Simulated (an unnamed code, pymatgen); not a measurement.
## Powder pattern of LuCrGa₄Ir

```cif
data_sample
_cell_length_a 4.26562
_cell_length_b 4.26562
_cell_length_c 6.58990
_cell_angle_alpha 90.0000
_cell_angle_beta 90.0000
_cell_angle_gamma 90.0000
_space_group_name_H-M_alt 'P4/mmm'
_space_group_IT_number 123
loop_
_space_group_symop_operation_xyz
  'x,y,z'
  '-x,-y,-z'
  '-y,x,z'
  'y,-x,-z'
  '-x,-y,z'
  'x,y,-z'
  'y,-x,z'
  '-y,x,-z'
  'x,-y,-z'
  '-x,y,z'
  '-y,-x,-z'
  'y,x,z'
  '-x,y,-z'
  'x,-y,z'
  'y,x,-z'
  '-y,-x,z'
loop_
_atom_site_label
_atom_site_type_symbol
_atom_site_fract_x
_atom_site_fract_y
_atom_site_fract_z
_atom_site_occupancy
  Ir1 Ir 0.000000 0.000000 0.500000 1
  Lu1 Lu 0.000000 0.000000 0.000000 1
  Ga1 Ga 0.500000 0.000000 0.70842 1
  Cr1 Cr 0.500000 0.500000 0.000000 1
```

The structure is made up (other elements in a known structure type) and was relaxed with DFT (PBEsol) in that symmetry; it need not be stable.

Q: Which lines appear with neutrons of λ = 1.494 Å (absorption by Ir left out) between 0° and 60°, and how strong are they (lines of intensity 2 or more; isotropic B of 0.47 Å² (Ir), 0.53 Å² (Lu), 0.64 Å² (Ga) and 0.73 Å² (Cr))?

| 2θ (°) | d (Å) | I | hkl |
| --- | --- | --- | --- |
| 13.018 | 6.5899 | 5.3 | 001 |
| 20.171 | 4.2656 | 17.0 | 100 |
| 24.081 | 3.5809 | 5.9 | 101 |
| 28.678 | 3.0162 | 2.5 | 110 |
| 31.610 | 2.7426 | 4.2 | 111 |
| 33.293 | 2.6076 | 12.8 | 102 |
| 39.237 | 2.2248 | 100.0 | 112 |
| 39.762 | 2.1966 | 4.8 | 003 |
| 41.004 | 2.1328 | 53.9 | 200 |
| 43.201 | 2.0292 | 2.1 | 201 |
| 46.106 | 1.9076 | 6.9 | 210 |
| 48.116 | 1.8324 | 3.1 | 211 |
| 49.756 | 1.7757 | 12.2 | 113 |
| 53.805 | 1.6509 | 10.5 | 212 |
| 53.927 | 1.6475 | 8.2 | 004 |
| 58.164 | 1.5368 | 4.6 | 104 |
| 58.441 | 1.5302 | 9.3 | 203 |
| 59.381 | 1.5081 | 27.2 | 220 |

The strongest lines are 112 at 39.24°, 200 at 41.00° and 220 at 59.38°. Calculated with pymatgen: kinematic powder neutron diffraction, constant wavelength, bound coherent scattering lengths of natural elements, Lorentz factor 1/(sin² θ cos θ), nuclear scattering alone.

Intensity goes as |F|² × multiplicity × Lorentz factor, with F = Σ b exp(−B s²) × Σ exp 2πi(hx + ky + lz) over the elements, s = sin θ/λ (b in fm):

| hkl | s (Å⁻¹) | Ir: b·T × phase sum | Lu: b·T × phase sum | Ga: b·T × phase sum | Cr: b·T × phase sum | abs F | m | L | I |
| --- | --- | --- | --- | --- | --- | --- | --- | --- | --- |
| 112 | 0.225 | 10.35 × (1.00) | 7.02 × (1.00) | 7.06 × (3.47) | 3.50 × (1.00) | 45.3 | 8 | 9.4 | 100.0 |
| 201 | 0.246 | 10.30 × (-1.00) | 6.98 × (1.00) | 7.01 × (-1.03) | 3.48 × (1.00) | 7.1 | 8 | 7.9 | 2.1 |
| 210 | 0.262 | 10.26 × (1.00) | 6.95 × (1.00) | 6.97 × (0.00) | 3.46 × (-1.00) | 13.8 | 8 | 7.1 | 6.9 |

For 112, |F| is 92 % of what all atoms in phase would give; for 201 it is 15 %.

Run times and hardware (LuCrGa4Ir), all on 4 threads of Intel Xeon 6975P-C (Granite Rapids), shared host:

| program | run | level | atoms | k-mesh | cutoff | wall time |
| --- | --- | --- | --- | --- | --- | --- |
| pymatgen | neutron powder pattern | – | – | – | – | 0.98 s |
| unnamed code | cell relaxation | PBEsol, spin-polarised | 7 | 7×7×4 | 420 eV | 59 s |

[Logs are printed without paths, hosts, clocks, repeated set-up lines and the standing remarks that a program may print on its own settings, such as how far it seeks lower states.]

[A formula made up here can match a known compound.]
